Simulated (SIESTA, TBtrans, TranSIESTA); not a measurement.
# How a stretched gold chain at 0.1 V shares its heat between the two leads

A current through an atomic gap heats the metal on both sides of it, and whoever places a thermometer or a heat sink on one side must know which share arrives there. The case here is a chain of gold atoms with one bond drawn out by 3.2 Å, at 0.1 V and 300 K. The first attempt below contains an error in the sharing of the power, which is found and corrected further on.

## Where an electron leaves its energy

Let L be the emitting lead and R the collecting one, with μ_L = +eV/2 and μ_R = −eV/2 measured from the Fermi level, and e the positive elementary charge. Transport is taken as coherent and elastic, so an electron keeps its energy E while it crosses. The net number crossing per second in an interval dE is

(2/h) T(E) (f_L − f_R) dE

where T is the transmission per spin, the 2 counts the spins, and f_L and f_R are the Fermi functions of the leads.

The electron leaves a hole at E in the emitter. Refilling it from μ_L releases μ_L − E. In the collector the electron relaxes from E to μ_R and releases E − μ_R. Hence

P_L = (2/h) ∫ (μ_L − E) T (f_L − f_R) dE

P_R = (2/h) ∫ (E − μ_R) T (f_L − f_R) dE

In the sum E cancels, leaving eV times the rate of crossing, which is IV. None of this heat is released in the gap itself; it appears within an inelastic length inside the leads.

| quantity | symbol | value | unit | origin |
| --- | --- | --- | --- | --- |
| transmission per spin one grid step below the Fermi level | T_- | 7.584×10⁻⁴ | – | computed [1] |
| transmission at the Fermi level | T_0 | 7.309×10⁻⁴ | – | computed [1] |
| transmission one grid step above | T_+ | 7.068×10⁻⁴ | – | computed [1] |
| grid step | δ | 0.02500 | eV | computed [1] |
| bias, split evenly | V | 0.1 | V | chosen condition |
| temperature of both leads | Θ | 300 | K | chosen condition |
| level of the transmission function | level | PBE, DZP atomic-orbital basis | – | computed [1] |

[1] Computed: TBtrans 5.4.2, PBE, numerical atomic orbitals (DZP), PseudoDojo norm-conserving files converted to PSML; open system by non-equilibrium Green functions.

Constants: k_B = 8.6173×10⁻⁵ eV/K; G_0 = 7.7481×10⁻⁵ S.

## Total power and a first division

Near the Fermi level the transmission is replaced by a straight line, T(E) = T₀ + T′E. The difference f_L − f_R is even in E and has the area eV, so the sloping part drops out of the current:

P = IV = G₀T₀V²

P = 7.7481×10⁻⁵ S × 7.309×10⁻⁴ × (0.1 V)² = 5.66×10⁻¹⁰ W = 0.566 nW

The bias lies evenly about the Fermi level. If the average electron crosses in the middle of the window, it gives up eV/2 on each side, and the power divides as in a uniform resistor:

P_R/P = 0.5 = 0.500

## The thermopower objects

An even division makes the heat in each lead proportional to V², whatever the junction. But a junction with a finite thermopower must also carry Peltier heat, which is linear in V and changes sign with the current. The thermopower depends on the slope of the transmission:

T′ = (T₊ − T₋)/(2δ) = (7.068×10⁻⁴ − 7.584×10⁻⁴)/(2 × 0.02500 eV) = −0.00103 eV⁻¹

This is not zero, so the even division cannot be right. The fault lies in the average electron. The slope drops out of the number of electrons, but not out of the energy they carry, where T is multiplied by a further factor E. Electrons cross preferentially where T is larger, here in the lower part of the window.

## The difference, with the slope kept

Subtracting the two powers gives

P_R − P_L = (4/h) ∫ E T(E) (f_L − f_R) dE

This vanishes if T is even about the Fermi level. For the straight line only T′ ∫ E² (f_L − f_R) dE survives.

To do the integral, treat each Fermi function as a sharp step displaced by x, averaged over x with the weight −df/dx. For one displacement,

∫ E² dE from x − eV/2 to x + eV/2 = (eV)³/12 + x² eV

The average of x² follows by parts:

⟨x²⟩ = 4 ∫₀^∞ x dx/(exp(x/k_BΘ) + 1) = 4 (k_BΘ)² (1 − 1/4 + 1/9 − …) = 4 (k_BΘ)² π²/12 = (π²/3)(k_BΘ)²

Therefore

P_R − P_L = (4/h) T′ [(π²/3)(k_BΘ)² eV + (eV)³/12]

With energies in eV and V in volts, the factor 4/h becomes 4e²/h = 2G₀, and the result is in watts.

The thermal energy is

k_BΘ = 8.6173×10⁻⁵ eV/K × 300 K = 0.02585 eV

The part linear in V is

ΔP₁ = 2G₀T′ (π²/3)(k_BΘ)² V

ΔP₁ = 2 × 7.7481×10⁻⁵ × (−0.00103) × (π²/3) × 0.02585² × 0.1 W = −0.0351 nW

The cubic part, which survives at zero temperature, is

ΔP₃ = 2G₀T′V³/12 = 2 × 7.7481×10⁻⁵ × (−0.00103) × 0.1³/12 W = −0.0133 nW

Together,

P_R − P_L = −0.0351 nW − 0.0133 nW = −0.0484 nW

and the corrected share is

P_R/P = 1/2 + (P_R − P_L)/(2P) = 0.5 − 0.0484/(2 × 0.566) = 0.457

The emitter receives the larger part.

## Where the collector is cooled

At small bias the mean energy of a crossing electron is (π²/3)(k_BΘ)²T′/T₀. Divided by the electron's charge −e, it is the Peltier coefficient ΘS, so S is positive here. The linear part of the difference has the size 2GΘ|S|V, with G = G₀T₀, and the collector receives

P_R = GV²/2 − GΘ|S|V

The cubic part is negligible at such a bias. P_R is negative below

V_cool = 2Θ|S| = 2 (|T′|/T₀)(π²/3)(k_BΘ)²/e

V_cool = 2 × (0.00103/7.309×10⁻⁴) × (π²/3) × 0.02585² V = 6.20 mV

| step | symbol | value | unit |
| --- | --- | --- | --- |
| slope of the transmission | T' | −0.00103 | 1/eV |
| thermal energy | k_BΘ | 0.02585 | eV |
| total power | P | 0.566 | nW |
| Peltier part of the difference | ΔP_1 | −0.0351 | nW |
| cubic part | ΔP_3 | −0.0133 | nW |
| power in the collector less power in the emitter | P_R - P_L | −0.0484 | nW |
| share of the power in the collector | P_R/P | 0.457 | – |
| bias below which one lead is cooled | V_cool | 6.20 | mV |

## How straight is the transmission?

The reference integrates the whole computed T(E) with the same Fermi functions. Its input extends well beyond the ±0.05 eV of the bias window, because of the thermal edges.

transmission over the range that the bias window and its thermal edges cover (input of the reference) (computed: TBtrans 5.4.2, PBE, numerical atomic orbitals (DZP), PseudoDojo norm-conserving files converted to PSML; open system by non-equilibrium Green functions):

| E − E_F (eV) | T(E) |
| --- | --- |
| −0.2000 | 8.851×10⁻⁴ |
| −0.1500 | 8.386×10⁻⁴ |
| −0.1000 | 8.964×10⁻⁴ |
| −0.05000 | 7.907×10⁻⁴ |
| 0 | 7.309×10⁻⁴ |
| 0.05000 | 6.852×10⁻⁴ |
| 0.1000 | 6.477×10⁻⁴ |
| 0.1500 | 6.163×10⁻⁴ |
| 0.2000 | 5.897×10⁻⁴ |

Between −0.05 and +0.05 eV the transmission falls slightly more than the straight line does. Between −0.1 and +0.1 eV it falls by about 2.5×10⁻⁴, against about 2.1×10⁻⁴ for the line. Further out the fall is smaller than the line's, because T(E) drops back below −0.1 eV and flattens above the Fermi level. The two deviations act against each other in the power difference.

The values at ±0.05 eV also add up to about one per cent more than 2T₀, so the line should give slightly too little total power.

| quantity | model | reference value | unit | model less reference |
| --- | --- | --- | --- | --- |
| difference of the two powers | −0.0484 | −0.0492 (a) | nW | +8.0×10⁻⁴ (+1.6 %) |
| total power | 0.566 | 0.572 (a) | nW | −0.0060 (−1.0 %) |
| share in the collector | 0.457 | 0.457 (a) | – | 0 |

(a) Full calculation, as in [1].

The difference is 1.6 % too small in size and the total 1.0 % too small. The good result for the difference owes something to the cancellation between the inner and outer parts of the energy range. The agreement of the share is a weaker test still: one half is fixed by the even bias, and the two small errors largely cancel in the ratio.

## What the agreement leaves open

Both calculations use the same zero-bias transmission, so they share its faults. One possible fault concerns even the sign of T′. In a real vacuum gap, electrons of higher energy meet a lower barrier, which by itself makes T rise with energy. Atomic orbitals of fixed shape and finite range can be expected to capture that rise only in part. A better description of the gap could therefore weaken the asymmetry or even reverse it.

The leads matter too: monatomic chains have narrow bands and screen poorly, and bulk electrodes would give another slope. The geometry is built from typical bond lengths and is unrelaxed.

Shifts of the levels under bias are a smaller concern. The two halves of the junction are mirror images, so T at fixed E can change only in even powers of V. This leaves the Peltier part untouched and alters the difference from the cubic part onward.

## Using the share

For this model junction, about 46 % of the power goes to the collector and 54 % to the emitter. An experiment needs a thermometer in only one lead: reversing the bias exchanges the roles, and the heat arriving there changes by 0.0484 nW, roughly a sixth of its mean. The total power is best taken from the measured current and voltage, since T₀ depends very steeply on the gap width.

A heat sink sized for 60 % of the total on either side would tolerate a relative slope T′/T₀ twice as large, of either sign. Predicting which lead runs hotter tolerates a large error in the size of T′, but none in its sign.

Wall times in the study that this comes from, which may hold more runs than are used here (PBE, Au, k-mesh 1×1×2, basis DZP, transverse mesh 1×1), all on 2 MPI ranks of Arm Neoverse V1, shared host:

| program | run | atoms | runs | wall time |
| --- | --- | --- | --- | --- |
| SIESTA | SCF | 3 | 6 | 6.5 to 6.7 s each |
| TBtrans | transmission | 10 | 1 | 2.8 s |

Each time is that of one step. Some steps read the files of earlier runs, which need not all be listed here.
